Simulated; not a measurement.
## What GeCl2 monolayer (1T) distorts into

Aim: this structure of GeCl2 monolayer (1T) is to be tested for unstable modes, and one is followed downhill.

Method: DFT PBE, scalar-relativistic, plane waves, PAW; PAW set soft_1.

**1. The structure**

The cell holds 3 atoms: 1 Ge and 2 Cl. Cell: a = 3.939 Å, b = 3.939 Å, c = 29.200 Å, α = 90.0°, β = 90.0°, γ = 120.0°. Vacuum lies along c.

**2. Phonons on a q mesh**

The cell comes from relaxations at this level that are not shown. Stability and thermal properties need the whole zone. Linear response on a 3×3×1 q mesh gives force constants as far as a supercell of that size would, and the tensors from the zone-centre run are typed in so that the long-range dipole term is interpolated apart.

input.yaml reads:

```yaml
crystal:
  lattice:
    - [3.9388706285, 0.0, 0.0]
    - [-1.9694353142, 3.4111620265, 0.0]
    - [0.0, 0.0, 29.2]
  atoms:
    - { symbol: Ge, position: [0.0, 0.0, 0.3424657534] }
    - { symbol: Cl, position: [0.3333333333, 0.6666666667, 0.3928477718] }
    - { symbol: Cl, position: [0.6666666667, 0.3333333333, 0.2920837351] }
  periodic: [true, true, false]
kpoints:
  mp_grid: { grid: [9, 9, 1] }
hamiltonian:
  xc: pbe
  pseudopotentials: { kind: paw, paw: { folder: soft_1 } }
scf:
  occupations: { method: fixed }
output:
  eigenvalues: true
phonons:
  method: dfpt
  qmesh: [3, 3, 1]
  temperatures: { t_max: 1000, t_step: 50 }
  qpath:
    path:
      - [0.0, 0.0, 0.0]
      - [0.5, 0.0, 0.0]
      - [0.33333333, 0.33333333, 0.0]
      - [0.0, 0.0, 0.0]
    npoints: 10
  isolated: true
  non_analytic_term:
    high_frequency_dielectric_tensor: [[1.8468, 0.0, 0.0], [0.0, 1.8468, 0.0], [0.0, 0.0, 1.1435]]
    born_effective_charges:
      - { species: Ge, tensor: [[4.2151, 0.0, 0.0], [0.0, 4.2151, 0.0], [0.0, 0.0, 0.4669]] }
      - { species: Cl, tensor: [[-2.1076, 0.0, 0.0], [0.0, -2.1076, 0.0], [0.0, 0.0, -0.2335]] }
      - { species: Cl, tensor: [[-2.1076, 0.0, 0.0], [0.0, -2.1076, 0.0], [0.0, 0.0, -0.2335]] }
    source: "zone-centre run at this cell"
```

Command:

```
$ dft run input.yaml --threads 8 --pin off --max-ram 16384MiB --backend cpu --events-out ev --progress --plain --runs-dir out
```

Numbers of over 12 decimals in the logs are rounded to 6 here.

Log:

```text
Warning: phonons: the dynamical matrix that this run interpolates holds no multipole term above the dipole-dipole one, and a site of this crystal is no centre of inversion, so its interpolated transverse optical and acoustic branches and sound speeds can stay off near Gamma, and the density of states and the thermodynamics with them. What a run solves at a wave vector of phonons.qpoints, Gamma apart, where the deck admits one, is free of this, and under fd what a larger phonons.supercell samples
Warning: crystal.symmetry: narrowed to the stabiliser of the run's FFT grids — unitary ops 12 → 6. A phonons.method: dfpt run fills in the rows of the dynamical matrix that it does not solve by its symmetry operations, which is exact only for operations that map its FFT grids onto themselves: filled in by any other, the frequencies could depend on the order in which like atoms are typed, or, by more than the grids' own error, on where the crystal sits among the grids' points. Excluded: 6 operations. The run can therefore solve more perturbations, solve them on more k-points, or both, and cost more. [rest of the remark cut]
Engine: dft, aarch64-unknown-linux-gnu
Pseudopotentials: kind: paw
Pseudopotential: Ge, paw, valence charge 14, recommended cutoff 420 eV (normal), soft_1/Ge.paw
Pseudopotential: Cl, paw, valence charge 7, recommended cutoff 420 eV (normal), soft_1/Cl.paw
Functional definition: PBE
  parameter kappa = 0.804
  parameter beta = 0.066725
  exchange = pbe_x(kappa = kappa, mu = beta*pi^2/3)
  correlation = pbe_c(beta = beta)
Crystal: 3 atoms, lattice volume = 392.335 Å³
Basis set: ecut = 420 eV, 7789 PW (Γ), exchange–correlation on 54×54×400 points (8 copies of the dense FFT grid, shifted against one another)
Bands: 18, of which v1, the nominal top of the filled ones, is band 14 counted from 1 (13 counted from 0)
Symmetry: 12 space group operations
k-points: 12 of 81 (irreducible under 6 space group operations, time reversal used)
Non-local potential: Ge, projectors of the file, l = 0: 2, l = 1: 2, l = 2: 3, l = 3: 1
Non-local potential: Cl, projectors of the file, l = 0: 2, l = 1: 2, l = 2: 1
PAW form: soft (Blöchl's): semilocal exchange-correlation on the pseudo side does not see the compensation charge
PAW one-centre angular grid: Ge, 590 points (default); XC on 64 Gauss nodes
PAW one-centre angular grid: Cl, 110 points (default); XC on 64 Gauss nodes
Initial density: superposition of atomic densities (neutral atoms: chi_scale 0, normalization atom)
Initial wavefunctions: pseudopotential atomic-orbital guess
Functional: x = pbe(κ = 0.804, μ = 0.219515), c = pbe(β = 0.066725)
SCF iter   1: F=—  HF=-6456.735860 eV  |F-HF|=—  |Δ(HF+E_count)|=         —  Δρ=1.33e-2  dr2=1.59e0  ethr=3.10e-3  ⟨swp⟩=6.3  Hψ=1185  notcnv=0  defer=19
preconditioner: auto → none  [insulator: Δε(μ)=3.143 eV  Ē_g=10.927 eV  n_scr=16 (ndim 8)  ℏωp=8.0 eV  f_vac=0.777  ε∞_Penn≈1.5]
SCF iter   2: F=—  HF=-6456.397204 eV  |F-HF|=—  |Δ(HF+E_count)|=   3.39e-1  Δρ=7.56e-3  dr2=4.02e-1  ethr=3.10e-3  ⟨swp⟩=4.2  Hψ=579  notcnv=0  defer=19
SCF iter   3: F=—  HF=-6456.293547 eV  |F-HF|=—  |Δ(HF+E_count)|=   1.04e-1  Δρ=2.75e-3  dr2=2.46e-2  ethr=1.43e-3  ⟨swp⟩=4.8  Hψ=561  notcnv=0  defer=21
SCF iter   4: F=—  HF=-6456.297212 eV  |F-HF|=—  |Δ(HF+E_count)|=   3.67e-3  Δρ=7.99e-4  dr2=1.58e-3  ethr=8.80e-5  ⟨swp⟩=3.8  Hψ=397  notcnv=0  defer=23
SCF iter   5: F=—  HF=-6456.297924 eV  |F-HF|=—  |Δ(HF+E_count)|=   7.12e-4  Δρ=1.36e-4  dr2=5.56e-5  ethr=5.65e-6  ⟨swp⟩=3.2  Hψ=483  notcnv=0  defer=23
SCF iter   6: F=—  HF=-6456.297957 eV  |F-HF|=—  |Δ(HF+E_count)|=   3.26e-5  Δρ=3.67e-5  dr2=3.00e-6  ethr=1.99e-7  ⟨swp⟩=2.2  Hψ=400  notcnv=0  defer=23
SCF iter   7: F=—  HF=-6456.297938 eV  |F-HF|=—  |Δ(HF+E_count)|=   1.87e-5  Δρ=1.03e-5  dr2=1.92e-7  ethr=1.07e-8  ⟨swp⟩=3.2  Hψ=474  notcnv=0  defer=21
SCF iter   8: F=—  HF=-6456.297938 eV  |F-HF|=—  |Δ(HF+E_count)|=   2.68e-7  Δρ=8.71e-7  dr2=2.44e-9  ethr=6.86e-10  ⟨swp⟩=2.6  Hψ=396  notcnv=0  defer=20
SCF iter   9: F=—  HF=-6456.297938 eV  |F-HF|=—  |Δ(HF+E_count)|=   1.52e-9  Δρ=1.89e-7  dr2=1.70e-10  ethr=8.71e-12  ⟨swp⟩=2.8  Hψ=430  notcnv=0  defer=20
SCF iter  10: F=—  HF=-6456.297938 eV  |F-HF|=—  |Δ(HF+E_count)|=  4.55e-11  Δρ=8.06e-8  dr2=5.38e-11  ethr=1.00e-12  ⟨swp⟩=3.1  Hψ=438  notcnv=0  defer=20
SCF iter  11: F=-6456.297938 eV  HF=-6456.297938 eV  |F-HF|=3.64e-12  |Δ(HF+E_count)|=  1.46e-11  Δρ=9.49e-9  dr2=2.59e-13  ethr=1.00e-12  ⟨swp⟩=20.9  Hψ=2139  notcnv=0
SCF 1 converged in 11 iterations: F = -6456.297938 eV  dr2 = 2.59e-13
  greatest PAW one-centre occupation: 0.999 electrons in one spin orbital (limit 2), on the Ge atom at site 0 (counted from 0), in its partial waves of l = 2
NSCF: frozen V_eff on 12 k-points
NSCF: frozen V_eff on 25 k-points
DFPT response loops at q = (0, 0, 0) (fractional): preconditioner auto → none (the input reference at scf.mixing.eps_inf says where Resta's filter doesn't serve); β = 0.50; Broyden in place of MSR1
NSCF: frozen V_eff on 90 k-points
DFPT response loops at q = (0, 0.333333, 0) (fractional): mixed as the last ones told, above
NSCF: frozen V_eff on 90 k-points
DFPT response loops at q = (0.333333, 0.333333, 0) (fractional): mixed as the last ones told, above
SCF converged after 11 iterations
Free energy (F): -6456.297938 eV
Harris-Foulkes:  -6456.297938 eV  (|F-HF|=3.64e-12)
Internal energy: -6456.297938 eV  (E = F + TS)
E sigma→0 (E₀):  -6456.297938 eV
Fermi energy:    -7.036514 eV
--- Per-component energies (eV) ---
  E_band       = -529.175811
  E_kinetic    = 393.516799
  E_local      = -34338.287240  (includes V_loc(G=0)·N_el)
  E_nonlocal   = 271.816628
  E_hartree    = 16859.411652
  E_xc         = -286.360532
  E_vxc        = -297.048715  (∫ρ·V_xc dr)
  E_paw        = -3320.715666  (= ΣΔE_a)
  E_vpaw       = -277.996848  (= ΣTr[D̂ρ^β])
  E_aug_tail   = 0.000239  (compensation charges beyond the density's cutoff)
  E_ewald      = 13964.320181
  E_smearing   = -0.000000  (= −TS)
  E_closure    = -0.000000  (closes the sum)
  Σ components = -6456.297938   (vs F -6456.297938, Δ=0.00e0)
--- Band table (eV; the first three rows and the last of 12) ---
  k-point 0: bands = [... 10 lower, -8.7256, -8.7256, -8.6816, -7.6798, -4.4175, -3.0004, -3.0004, -0.4790]
  k-point 1: bands = [... 10 lower, -8.8970, -8.6699, -8.6232, -7.3987, -4.0733, -3.0804, -2.8748, -0.2683]
  k-point 2: bands = [... 10 lower, -9.2708, -8.6572, -8.6069, -7.2024, -3.6617, -2.7658, -2.5957, 0.0771]
  k-point 11: bands = [... 10 lower, -10.0854, -8.7391, -8.7391, -7.0365, -2.3844, -2.3844, -2.0307, 1.6787]
--- Phonons (Γ-DFPT): 6 representative perturbations + reference (Σ response iterations 27) ---
  ASR residual: 1.687e-5 → 0.000e0 eV/Å²; symmetrization residual: 5.921e-6 eV/Å²
  The last average, over the group as it would stand without the narrowing to the FFT grids, took up to 2.862e-6 eV/Å² of the zone centre's force constants
  ASR residual per site (eV/Å²): 1.69e-5 1.21e-5 6.60e-6
  Γ frequencies (cm⁻¹): -28.49 -28.49 0.00 0.00 0.00 148.53 148.53 189.14 246.53
--- Phonons (arbitrary-q DFPT): 3 irreducible q on the 3×3×1 mesh ---
  q = [0.0000, 0.0000, 0.0000] (star 1, of the zone-centre solve; hermiticity 1.48e-6, symmetrization 7.71e-11, taken by the last average 3.57e-7): -28.49 -28.49 -0.00 -0.00 0.00 148.53 148.53 189.14 246.53
  q = [0.0000, 0.3333, 0.0000] (star 6, 9 solved perturbations on 45 of 81 k-point pairs; hermiticity 1.37e-6, symmetrization 5.03e-10, taken by the last average 1.72e-6): -69.28 -8.11 62.27 62.61 97.91 140.03 174.94 185.52 221.41
  q = [0.3333, 0.3333, 0.0000] (star 2, 6 solved perturbations in 192 linear systems a pass and spin channel, the states on 45 of 81 k-point pairs; hermiticity 1.49e-6, symmetrization 9.37e-7, taken by the last average 1.22e-6): -86.40 59.22 101.62 101.62 108.57 108.57 170.91 170.91 189.04
  sum rule: each row above includes the acoustic sum rule's correction from the zone centre's row sums; it moved no ω² by more than (0.31 cm⁻¹)²
  mesh force constants: q→R imaginary residual 0.00e0; ASR residual 1.687e-5 → 0.000e0 eV/Å²; symmetrization residual 3.109e-15 eV/Å²
  interpolated dispersion: 31 rows × 9 modes
  density of states and harmonic sums: on the 18×18×1 q-mesh, interpolated from the force constants of a 3×3×1 supercell (with the dipole–dipole term of supplied tensors)
  largest difference from the sums on the solved wave vectors: F 2.19e-1 eV, S 2.91e-4 and C_V 7.15e-5 eV/K
  zero-point energy: 0.060398 eV/cell   skipped modes (ω ≤ 0): 51, of them read as no rigid motion or as one in doubt: 48 (1.272e0 modes/cell left out, lowest -91.22 cm⁻¹)   left out of the sums: 1.42e-1 of the cell's modes: C_V's classical limit lies that fraction below 3 k_B per atom; for a crystal, a wire or a layer, F and S can be off by more, and a phonons.interpolated_qmesh denser along its periods is the remedy for the sampling
```

Elapsed: 75 s, on 8 threads of Arm Neoverse V2, shared host; peak memory 1.6 GiB; 9.3 min of CPU time.

In the SCF lines HF is the Harris–Foulkes energy and dr2 the Hartree energy of the density residual, in eV; the loop may stop once dr2 is under the threshold and the program's other checks hold. Hψ counts applications of the Hamiltonian.

This step gave:

- gap on the k-mesh: 2.619 eV
- sum-rule residual before enforcement: 1.69e-5 eV/Å²
- lowest frequency on the path: -91.22 cm⁻¹
- point group: -3m
- highest frequency on the path or at a solved wavevector: 246.5 cm⁻¹
- area per atom: 4.479 Å²
- highest optical mode at the zone centre (no LO-TO term): 246.5 cm⁻¹
- lowest optical zone-centre mode: -28.49 cm⁻¹
- lowest mode on the q mesh (acoustic modes at Γ apart): -86.4 cm⁻¹

Frequencies (cm⁻¹) solved at each irreducible wavevector; negative means imaginary. Frequencies by wavevector, by row:

```tsv
q in reciprocal lattice units	star	mode 1	mode 2	mode 3	mode 4	mode 5	mode 6	mode 7	mode 8	mode 9
0 0 0	1	-28.5	-28.5	0	0	0	148.5	148.5	189.1	246.5
0 0.3333 0	6	-69.3	-8.1	62.3	62.6	97.9	140	174.9	185.5	221.4
0.3333 0.3333 0	2	-86.4	59.2	101.6	101.6	108.6	108.6	170.9	170.9	189
```

Interpolated from a 3×3×1 q mesh, with the LO-TO term (at Γ the limit along the path; where Γ stands inside the path, tables give the limit on arrival). The phonon branches at the labelled points (cm⁻¹):

```tsv
point	branch 1	branch 2	branch 3	branch 4	branch 5	branch 6	branch 7	branch 8	branch 9
Γ	-28	-28	0	0	0	148	148	189	246
halfway	-48	40	50	70	101	141	183	198	224
M	-91	-79	43	74	116	140	154	207	215
halfway	-81	16	51	84	113	128	157	198	200
K	-86	59	102	102	109	109	171	171	189
halfway	-16	42	60	83	95	123	181	194	214
Γ	-28	-28	0	0	0	148	148	189	246
```

The phonon branches as a text plot (rows in cm⁻¹):

```
    239 |*****                                             ******
    225 |     ************                            *****
    211 |   ******        *********               *******  **
    197 |         **    ****    ********     *****  **
    183 |***************             ****************************
    169 |             **              ************
    155 |*              **************                       ****
    141 | ************************                       *******
    127 |                         ****              *******
    113 |       **      ****************************  ***
     99 |         **  **             ********     ****
     85 |           **            *** **     *********
     71 |         ****************   *            **  ***
     57 |       **********         ************     **
     42 |     ******      *********            ************
     28 |   ****    **                                   ****
     14 | ****                     *                         ***
      0 |*                                                      *
    -14 |                                           *****
    -28 |*******      **                          **     ********
    -42 |       ****
    -56 |           **  **        *            ***
    -70 |             **  **    **           **
    -84 |               *********************
         Γ                   M           K                      Γ
```

Symmetry leaves 3 wavevectors to solve. The lowest mode among them, the acoustic zeros apart, lies at q = (0.333, 0.333, 0) and is imaginary, 86.4i cm⁻¹, so the energy falls along it. Between them the interpolated path dips to 91i cm⁻¹.

**3. The mode frozen in, largest atomic shift 0 Å**

The mode followed lies at q = (0.333, 0.333, 0) with frequency 86.4i cm⁻¹, the softest among the wavevectors solved. At small amplitude the distorted cell has space group no. 147 by a symmetry search on the positions. The undistorted cell that holds it gives the zero of energy on the same k mesh.

System of this step: GeCl2 monolayer (1T). The cell holds 9 atoms: 3 Ge and 6 Cl. Cell: a = 6.822 Å, b = 6.822 Å, c = 29.200 Å, α = 90.0°, β = 90.0°, γ = 60.0°. It derives from GeCl2. Vacuum lies along c.

input.yaml reads:

```yaml
crystal:
  lattice:
    - [5.9083059428, 3.4111620265, 0.0]
    - [1.0e-10, 6.822324053, 0.0]
    - [0.0, 0.0, 29.2]
  atoms:
    - { symbol: Ge, position: [0.0, 0.0, 0.3424657534] }
    - { symbol: Ge, position: [0.3333333333, 0.3333333333, 0.3424657534] }
    - { symbol: Ge, position: [0.6666666667, 0.6666666667, 0.3424657534] }
    - { symbol: Cl, position: [0.0, 0.3333333333, 0.3928477718] }
    - { symbol: Cl, position: [0.3333333333, 0.6666666667, 0.3928477718] }
    - { symbol: Cl, position: [0.6666666667, 1.0, 0.3928477718] }
    - { symbol: Cl, position: [0.3333333333, 1.0, 0.2920837351] }
    - { symbol: Cl, position: [0.6666666667, 0.3333333333, 0.2920837351] }
    - { symbol: Cl, position: [0.0, 0.6666666667, 0.2920837351] }
  periodic: [true, true, false]
kpoints:
  mp_grid: { grid: [6, 6, 1] }
hamiltonian:
  xc: pbe
  pseudopotentials: { kind: paw, paw: { folder: soft_1 } }
scf:
  occupations: { method: gaussian, width: 0.02 }
output:
  forces: true
  stress: true
  eigenvalues: true
```

Log:

```text
[...]
Crystal: 9 atoms, lattice volume = 1177.005 Å³
Basis set: ecut = 420 eV, 23113 PW (Γ), exchange–correlation on 96×96×400 points (8 copies of the dense FFT grid, shifted against one another)
Bands: 51, of which v1, the nominal top of the filled ones, is band 42 counted from 1 (41 counted from 0)
Symmetry: 36 space group operations
[...]
k-points: 7 of 36
[...]
k-point 0: bands = [... 38 lower, -8.6815, -7.6798, -7.0365, -7.0365, -4.4174, -3.0004, -3.0004, -2.3844, ... 5 higher]
  k-point 1: bands = [... 38 lower, -8.6355, -7.4478, -7.1185, -7.0709, -4.1444, -3.0805, -2.8992, -2.6326, ... 5 higher]
  k-point 2: bands = [... 38 lower, -8.5734, -7.3805, -7.1956, -7.1089, -3.6154, -3.1368, -3.0933, -2.8137, ... 5 higher]
  k-point 6: bands = [... 38 lower, -8.6508, -7.3418, -7.3418, -7.3418, -3.4907, -3.4907, -3.4907, -2.3469, ... 5 higher]
[key lines of the parts left out:]
SCF converged after 9 iterations
Free energy (F): -19368.893820 eV
Fermi energy:    -5.726911 eV
P = ½ c Tr σ = 0.0009 N/m
```

Wall time 4.5 s (8 threads); peak memory 2.4 GiB.

This step gave:

| Quantity | Value |
| --- | --- |
| energy from the undistorted cell | 0 meV/atom |

**4. The mode frozen in, largest atomic shift 0.22 Å**

The atoms are moved along the unstable eigenvector, the largest shift by 0.22 Å, with the cell fixed.

input.yaml, the sections that differ from step 3:

```yaml
crystal:
  lattice:
    - [5.9083059428, 3.4111620265, 0.0]
    - [1.0e-10, 6.822324053, 0.0]
    - [0.0, 0.0, 29.2]
  atoms:
    - { symbol: Ge, position: [-3.679e-07, 3.679e-07, 0.3458894801] }
    - { symbol: Ge, position: [0.3333333333, 0.3333333333, 0.3424658309] }
    - { symbol: Ge, position: [0.6666670345, 0.6666662988, 0.3390419492] }
    - { symbol: Cl, position: [0.0186183012, 0.2960984816, 0.3928477789] }
    - { symbol: Cl, position: [0.2960984815, 0.6852837042, 0.3928477647] }
    - { symbol: Cl, position: [0.6852859187, 1.0186164636, 0.3928477718] }
    - { symbol: Cl, position: [0.3705681852, 0.9813837249, 0.2920837422] }
    - { symbol: Cl, position: [0.6480496292, 0.3705681852, 0.292083728] }
    - { symbol: Cl, position: [-0.0186184897, 0.6480494407, 0.2920837351] }
  periodic: [true, true, false]
# kpoints, hamiltonian, scf, output: as in step 3
```

Log:

```text
[...]
k-point 0: bands = [... 38 lower, -8.5304, -7.5758, -7.0335, -6.9945, -4.2178, -2.8478, -2.8478, -2.2736, ... 5 higher]
  k-point 1: bands = [... 38 lower, -8.5110, -7.3743, -7.0862, -7.0260, -3.9640, -2.9262, -2.7912, -2.4242, ... 5 higher]
  k-point 2: bands = [... 38 lower, -8.4893, -7.3753, -7.1039, -7.0383, -3.4764, -2.9929, -2.9347, -2.6241, ... 5 higher]
  k-point 7: bands = [... 38 lower, -8.5365, -7.3599, -7.2158, -7.2158, -3.4062, -3.2808, -3.2808, -2.2497, ... 5 higher]
[key lines of the parts left out:]
SCF converged after 8 iterations
Free energy (F): -19368.986396 eV
Fermi energy:    -5.606147 eV
P = ½ c Tr σ = 0.6159 N/m
```

It took 4.6 s on 8 threads; peak memory 2.6 GiB.

This step gave:

- gap on the k-mesh: 2.777 eV
- energy from the undistorted cell: -10.29 meV/atom

The energy, extrapolated to zero smearing, is -10.29 meV/atom against the undistorted cell.

**5. Energy along the mode, all amplitudes (two of the runs are shown above)**

An imaginary frequency means negative curvature, so the energy should fall and then rise again as anharmonic terms take over.

Numbers from this step:

| Quantity | Value |
| --- | --- |
| depth at the lowest point sampled | 10.29 meV/atom |
| largest atomic shift at that point | 0.22 Å |

The energy from the parent by largest atomic shift:

```tsv
largest atomic shift (Å)	energy from the parent (meV/atom)
0.000	0
0.040	-0.583
0.080	-2.23
0.140	-5.97
0.220	-10.3
0.320	-5.24
0.450	44.9
```

Displacement at unit largest shift by atom:

```tsv
atom	x (Å)	y (Å)	z (Å)	size
Ge1	0.00	0.00	0.45	0.45
Ge2	0.00	0.00	0.00	0.00
Ge3	0.00	0.00	-0.45	0.45
Cl4	0.50	-0.87	0.00	1.00
Cl5	-1.00	0.00	0.00	1.00
Cl6	0.50	0.87	0.00	1.00
Cl7	1.00	0.00	0.00	1.00
Cl8	-0.50	0.87	0.00	1.00
Cl9	-0.50	-0.87	0.00	1.00
```

The lowest of the steps tried is at 0.22 Å, 10.3 meV/atom below the parent; the bottom of the well need not coincide with a step.

[end of part 1 of 2]

[Logs are printed without paths, hosts, clocks, repeated set-up lines and the standing remarks that a program may print on its own settings, such as how far it seeks lower states.]

[Hosts, paths, dates, database ids (printed as entryN), source tags and the programs' standing remarks are cut or masked in the printed files.]
